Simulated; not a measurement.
Computed results, one entry a study.

**Localised basis functions on Σ3 (112)[1-10] symmetric tilt boundary in MgSe (144 atoms)**

The cell holds 144 atoms: 72 Mg and 72 Se. Its edges and angles: a = 12.495 Å, b = 10.202 Å, c = 28.855 Å, α = 90.0°, β = 90.0°, γ = 90.0°. It derives from MgSe (zinc-blende). zinc-blende MgSe (a = 5.89 A); two grains mirrored in (112), tilt axis [1-10], misorientation 70.53 deg; 3 x 1 boundary periods, 2 lattice periods a grain, two boundaries a cell, upper grain shifted by [0, 0.17] of the boundary cell and opened by 0 A, no atom removed; not relaxed, displaced by a Gaussian of 0.02 A. Regions: lower grain, 72 atoms (36 Mg and 36 Se); upper grain, 72 atoms (36 Mg and 36 Se). The structure's axis is c.

```
method                      : Kohn-Sham DFT, PBE, PAW (set soft_2, large core), plane waves (and 2 further levels or steps)
program                     : unnamed code
settings of one run         : cutoff 420 eV, 1×1×1 k-mesh, Fermi-Dirac occupations, smearing width 0.025 eV
cost                        : 5 runs, 5.8 min in all on 8 threads of Arm Neoverse V2, shared host (the runs of this entry)
notes                       : One k-point samples the zone, so gaps and level spacings can miss the band edges. The program’s warnings: datasets by core. The geometry was built by rule, was displaced at random and isn’t relaxed at this level: its force components are 0.55 eV/Å r.m.s. The host structure and its lattice constant were typed by rule, without a check against the phase diagram. Sampling is at Γ alone, for a cell whose shortest periodic width is 10 Å, which is coarse for a cell with partly filled levels.
free energy per atom        : -2251.9919 eV/atom
density                     : 3.357 g/cm³
pressure                    : 4.125 GPa
r.m.s. force component      : 0.5528 eV/Å
wall time of the 3 DFT runs : 5.8 min
```

Against plane waves at 420 eV, the forces differ by 0.22 meV/Å (0.039 %) with support functions medium. At 144 atoms the fastest of the runs at a preset level, support functions low, takes roughly 1.4 times the time of plane waves (whose run also made extra analyses, so the like-for-like ratio is larger), in 17 SCF cycles against 19.

[Logs are printed without paths, hosts, clocks, repeated set-up lines and the standing remarks that a program may print on its own settings, such as how far it seeks lower states.]

[Hosts, paths, dates, database ids (printed as entryN), source tags and the programs' standing remarks are cut or masked in the printed files.]
